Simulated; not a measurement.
# What other settings do to the phonons of SbP (model cell, started as CsCl type), part 2 of 2

Which inputs matter for the phonons of SbP (model cell, started as CsCl type), and which break the run?

DFT PBEsol, scalar-relativistic, plane waves, PAW.

So far, highest frequency on the path or at a solved wavevector (cm⁻¹): step 3 (response at finite wavevector) 196.

The structure was built from a prototype and need not be the compound's stable phase.

### Step 5. Test: Gaussian smearing 0.3 eV

The change under test: Gaussian smearing 0.3 eV. Smearing changes how the states near the Fermi level or the gap screen a displacement. Against the base run the input also has a 2×2×2 q mesh.

Input file input.yaml:

```yaml
crystal:
  lattice:
    - [3.4073349826, 0.0, 0.0]
    - [0.0, 3.4073349826, 0.0]
    - [0.0, 0.0, 3.4073349826]
  atoms:
    - { symbol: Sb, position: [0.0, 0.0, 0.0] }
    - { symbol: P, position: [0.5, 0.5, 0.5] }
kpoints:
  mp_grid: { grid: [12, 12, 12] }
hamiltonian:
  xc: pbesol
scf:
  occupations: { method: gaussian, width: 0.3 }
output:
  eigenvalues: true
phonons:
  method: dfpt
  qmesh: [2, 2, 2]
  temperatures: { t_max: 1000, t_step: 50 }
  qpath:
    path:
      - [[0.0, 0.0, 0.0], [0.0, 0.5, 0.0], [0.5, 0.5, 0.0], [0.0, 0.0, 0.0], [0.5, 0.5, 0.5], [0.0, 0.5, 0.0]]
      - [[0.5, 0.5, 0.5], [0.5, 0.5, 0.0]]
    npoints: 10
```

Run with:

```console
$ dft run input.yaml --threads 4 --pin off --max-ram 7168MiB --backend cpu --events-out ev --progress --plain --runs-dir out
```

Numbers of over 12 decimals in the logs are rounded to 6 here.

Log:

```text
[...]
Crystal: 2 atoms, lattice volume = 39.559 Å³
Basis set: ecut = 420 eV, 751 PW (Γ), exchange–correlation on 48×48×48 points (8 copies of the dense FFT grid, shifted against one another)
Bands: 14, of which v1, the nominal top of the filled ones, is band 10 counted from 1 (9 counted from 0)
Symmetry: 48 space group operations
k-points: 84 of 1728
[...]
SCF iter   1: F=—  HF=-7147.392935 eV  |F-HF|=—  |Δ(HF+E_count)|=         —  Δρ=7.26e-3  dr2=4.33e-2  ethr=1.77e-3  ⟨swp⟩=5.2  Hψ=6394  notcnv=0
[...]
SCF iter   8: F=-7147.380257 eV  HF=-7147.380257 eV  |F-HF|=7.28e-12  |Δ(HF+E_count)|=  2.38e-10  Δρ=9.43e-8  dr2=4.37e-12  ethr=1.00e-12  ⟨swp⟩=7.6  Hψ=7557  notcnv=0
SCF 1 converged in 8 iterations: F = -7147.380257 eV  dr2 = 4.37e-12
[...]
SCF iter   8: F=-7147.380257 eV  HF=-7147.380257 eV  |F-HF|=1.82e-12  |Δ(HF+E_count)|=  2.73e-12  Δρ=1.04e-9  dr2=2.31e-16  ethr=1.00e-12  ⟨swp⟩=3.0  Hψ=3774  notcnv=0
SCF 2 converged in 8 iterations: F = -7147.380257 eV  dr2 = 2.31e-16
[...]
SCF converged after 8 iterations
Free energy (F): -7147.380257 eV
[...]
Internal energy: -7147.326573 eV  (E = F + TS)
E sigma→0 (E₀):  -7147.353415 eV
Entropy (-TS):   -0.053685 eV (-26.842 meV/atom)
Fermi energy:    11.935534 eV
[...]
--- Band table (eV; the first three rows and the last of 84) ---
  k-point 0: bands = [... 6 lower, 6.9155, 9.6857, 9.6857, 9.6857, 14.9457, 14.9457, 18.5023, 18.5023]
  k-point 1: bands = [... 6 lower, 6.4994, 9.7286, 9.7721, 9.7721, 15.0223, 15.4910, 18.1559, 18.1730]
  k-point 2: bands = [... 6 lower, 5.4796, 9.9140, 10.0289, 10.0289, 15.2512, 16.4093, 17.3298, 17.3298]
  k-point 83: bands = [... 6 lower, 5.0668, 8.5813, 8.5813, 8.5813, 8.7267, 8.7267, 8.7267, 28.0573]
[...]
ASR residual: 7.024e-5 → 0.000e0 eV/Å²; symmetrization residual: 6.246e-6 eV/Å²
  ASR residual per site (eV/Å²): 3.31e-5 7.02e-5
  Γ frequencies (cm⁻¹): -61.68 -61.68 -61.68 0.00 0.00 0.00
--- Phonons (arbitrary-q DFPT): 4 irreducible q on the 2×2×2 mesh ---
[...]
interpolated dispersion: 62 rows × 6 modes
[...]
```

Run time: 31 s. Hardware: 4 threads of Arm Neoverse V2, shared host; peak memory 0.8 GiB.

Numbers from this step:

| Item | Value |
| --- | --- |
| sum-rule residual before enforcement | 7.02e-5 eV/Å² |
| lowest frequency on the path | -123.8 cm⁻¹ |
| highest frequency on the path or at a solved wavevector | 187.9 cm⁻¹ |
| highest optical mode at the zone centre (no LO-TO term) | -61.68 cm⁻¹ |
| lowest optical zone-centre mode | -61.68 cm⁻¹ |
| lowest mode on the q mesh (acoustic modes at Γ apart) | -123.8 cm⁻¹ |

Frequencies (cm⁻¹) solved at each irreducible wavevector; negative means imaginary. Frequencies by wavevector, by row:

| q in reciprocal lattice units | star | mode 1 | mode 2 | mode 3 | mode 4 | mode 5 | mode 6 |
| --- | --- | --- | --- | --- | --- | --- | --- |
| 0 0 0 | 1 | -61.7 | -61.7 | -61.7 | 0 | 0 | 0 |
| 0 0 -0.5 | 3 | 9.6 | 9.6 | 22.1 | 22.1 | 125.3 | 187.9 |
| 0 -0.5 -0.5 | 3 | -123.8 | -69.5 | 74.2 | 74.2 | 84.3 | 84.3 |
| -0.5 -0.5 -0.5 | 1 | 107.6 | 107.6 | 107.6 | 183.8 | 183.8 | 183.8 |

Patterns of degenerate modes are one choice out of their space. The modes at Γ (shares of kinetic energy by element, %) (negative means imaginary):

| mode | frequency (cm⁻¹) | symmetry | Sb % | P % |
| --- | --- | --- | --- | --- |
| 1 | -61.7 | T1u | 20 | 80 |
| 2 | -61.7 | T1u | 20 | 80 |
| 3 | -61.7 | T1u | 20 | 80 |
| 4 | 0.0 | acoustic | 80 | 20 |
| 5 | 0.0 | acoustic | 80 | 20 |
| 6 | 0.0 | acoustic | 80 | 20 |

With Gaussian smearing 0.3 eV the modes at Γ move by up to 16.5 cm⁻¹.

### Step 6. Test: Fermi-Dirac smearing 0.25 eV

The change under test: Fermi-Dirac smearing 0.25 eV. Smearing changes how the states near the Fermi level or the gap screen a displacement. Against the base run the input also has a 2×2×2 q mesh.

Edit input.yaml of step 5 so:

```diff
@@ -13,3 +13,3 @@
 scf:
-  occupations: { method: gaussian, width: 0.3 }
+  occupations: { method: fermi_dirac, width: 0.25 }
 output:
```

Log:

```text
band count auto-derived: 15 (N_el = 20.0; filled up to band 10; 14 by the electrons, moments and atoms)
[...]
Crystal: 2 atoms, lattice volume = 39.559 Å³
Basis set: ecut = 420 eV, 751 PW (Γ), exchange–correlation on 48×48×48 points (8 copies of the dense FFT grid, shifted against one another)
Bands: 15, of which v1, the nominal top of the filled ones, is band 10 counted from 1 (9 counted from 0)
Symmetry: 48 space group operations
k-points: 84 of 1728
[...]
SCF iter   1: F=—  HF=-7147.484332 eV  |F-HF|=—  |Δ(HF+E_count)|=         —  Δρ=7.18e-3  dr2=4.26e-2  ethr=1.77e-3  ⟨swp⟩=5.3  Hψ=6804  notcnv=0
[...]
SCF iter   9: F=-7147.471828 eV  HF=-7147.471828 eV  |F-HF|=2.73e-12  |Δ(HF+E_count)|=  5.82e-11  Δρ=2.64e-8  dr2=4.45e-13  ethr=1.00e-12  ⟨swp⟩=8.4  Hψ=6775  notcnv=0
SCF 1 converged in 9 iterations: F = -7147.471828 eV  dr2 = 4.45e-13
[...]
SCF iter   9: F=-7147.471828 eV  HF=-7147.471828 eV  |F-HF|=0.00e0  |Δ(HF+E_count)|=  1.46e-11  Δρ=3.15e-8  dr2=2.28e-13  ethr=1.00e-12  ⟨swp⟩=3.1  Hψ=4217  notcnv=0
SCF 2 converged in 9 iterations: F = -7147.471828 eV  dr2 = 2.28e-13
[...]
SCF converged after 9 iterations
Free energy (F): -7147.471828 eV
[...]
Internal energy: -7147.242331 eV  (E = F + TS)
E sigma→0 (E₀):  -7147.357079 eV
Entropy (-TS):   -0.229497 eV (-114.748 meV/atom)
Fermi energy:    11.948530 eV
[...]
--- Band table (eV; the first three rows and the last of 84) ---
  k-point 0: bands = [... 6 lower, 6.9167, 9.6864, 9.6864, 9.6864, 14.9457, 14.9457, 18.5032, 18.5032, ... 1 higher]
  k-point 1: bands = [... 6 lower, 6.5005, 9.7294, 9.7728, 9.7728, 15.0223, 15.4912, 18.1567, 18.1739, ... 1 higher]
  k-point 2: bands = [... 6 lower, 5.4805, 9.9148, 10.0297, 10.0297, 15.2512, 16.4101, 17.3306, 17.3306, ... 1 higher]
  k-point 83: bands = [... 6 lower, 5.0668, 8.5822, 8.5822, 8.5822, 8.7266, 8.7266, 8.7266, 28.0586, ... 1 higher]
[...]
ASR residual: 1.623e-4 → 0.000e0 eV/Å²; symmetrization residual: 1.025e-5 eV/Å²
  ASR residual per site (eV/Å²): 6.94e-5 1.62e-4
  Γ frequencies (cm⁻¹): -59.15 -59.15 -59.15 0.00 0.00 0.00
--- Phonons (arbitrary-q DFPT): 4 irreducible q on the 2×2×2 mesh ---
[...]
interpolated dispersion: 62 rows × 6 modes
[...]
```

It took 33 s on 4 threads; peak memory 0.82 GiB.

Numbers from this step:

```
sum-rule residual before enforcement                    : 1.62e-4 eV/Å²
lowest frequency on the path                            : -100.5 cm⁻¹
highest frequency on the path or at a solved wavevector : 186.1 cm⁻¹
highest optical mode at the zone centre (no LO-TO term) : -59.15 cm⁻¹
lowest optical zone-centre mode                         : -59.15 cm⁻¹
lowest mode on the q mesh (acoustic modes at Γ apart)   : -100.5 cm⁻¹
```

Frequencies (cm⁻¹) solved at each irreducible wavevector; negative means imaginary. Frequencies by wavevector, by row:

| q in reciprocal lattice units | star | mode 1 | mode 2 | mode 3 | mode 4 | mode 5 | mode 6 |
| --- | --- | --- | --- | --- | --- | --- | --- |
| 0 0 0 | 1 | -59.1 | -59.1 | -59.1 | 0 | 0 | 0 |
| 0 0 -0.5 | 3 | 14.9 | 14.9 | 36.6 | 36.6 | 123.9 | 186.1 |
| 0 -0.5 -0.5 | 3 | -100.5 | -66.9 | 81.8 | 81.8 | 95.5 | 95.5 |
| -0.5 -0.5 -0.5 | 1 | 106.6 | 106.6 | 106.6 | 177.2 | 177.2 | 177.2 |

Patterns of degenerate modes are one choice out of their space. Modes at Γ, with each element's share of the kinetic energy (negative means imaginary):

| mode | frequency (cm⁻¹) | symmetry | Sb % | P % |
| --- | --- | --- | --- | --- |
| 1 | -59.1 | T1u | 20 | 80 |
| 2 | -59.1 | T1u | 20 | 80 |
| 3 | -59.1 | T1u | 20 | 80 |
| 4 | 0.0 | acoustic | 80 | 20 |
| 5 | 0.0 | acoustic | 80 | 20 |
| 6 | 0.0 | acoustic | 80 | 20 |

With Fermi-Dirac smearing 0.25 eV the modes at Γ move by up to 14.0 cm⁻¹.

### Step 7. Summary of results

| Property | Result |
| --- | --- |
| highest optical mode at the zone centre (no LO-TO term), base | -45.1 cm⁻¹ |
| lowest optical zone-centre mode, base | -45.1 cm⁻¹ |
| highest optical mode at the zone centre (no LO-TO term), Gaussian smearing 0.3 eV | -61.7 cm⁻¹ |
| lowest optical zone-centre mode, Gaussian smearing 0.3 eV | -61.7 cm⁻¹ |
| highest optical mode at the zone centre (no LO-TO term), Fermi-Dirac smearing 0.25 eV | -59.1 cm⁻¹ |
| lowest optical zone-centre mode, Fermi-Dirac smearing 0.25 eV | -59.1 cm⁻¹ |

Of the tests that ran, the largest move (199.5 cm⁻¹) comes with a smaller cell. With a smaller cell the modes at Γ move by up to 199.5 cm⁻¹, and the result is not to be trusted. With Gaussian smearing 0.3 eV the modes at Γ move by up to 16.5 cm⁻¹. With Fermi-Dirac smearing 0.25 eV the modes at Γ move by up to 14.0 cm⁻¹. The base run itself has imaginary modes: it ran to its end, but the structure is not a minimum. With no gap, or one that is small against the smearing, the frequencies hang on the k mesh and the smearing, most of all near Kohn anomalies. Spin-orbit coupling is left out, which can matter for the heavy elements here. A phonon run warned that its eigensolver left some bands unconverged in a pass. The starting cell was built on a prototype and not taken from a measurement, so the phase need not exist. These are harmonic frequencies at zero temperature: anharmonic shifts, linewidths and thermal expansion are left out.

[Logs are printed without paths, hosts, clocks, repeated set-up lines and the standing remarks that a program may print on its own settings, such as how far it seeks lower states.]

[Hosts, paths, dates, database ids (printed as entryN), source tags and the programs' standing remarks are cut or masked in the printed files.]
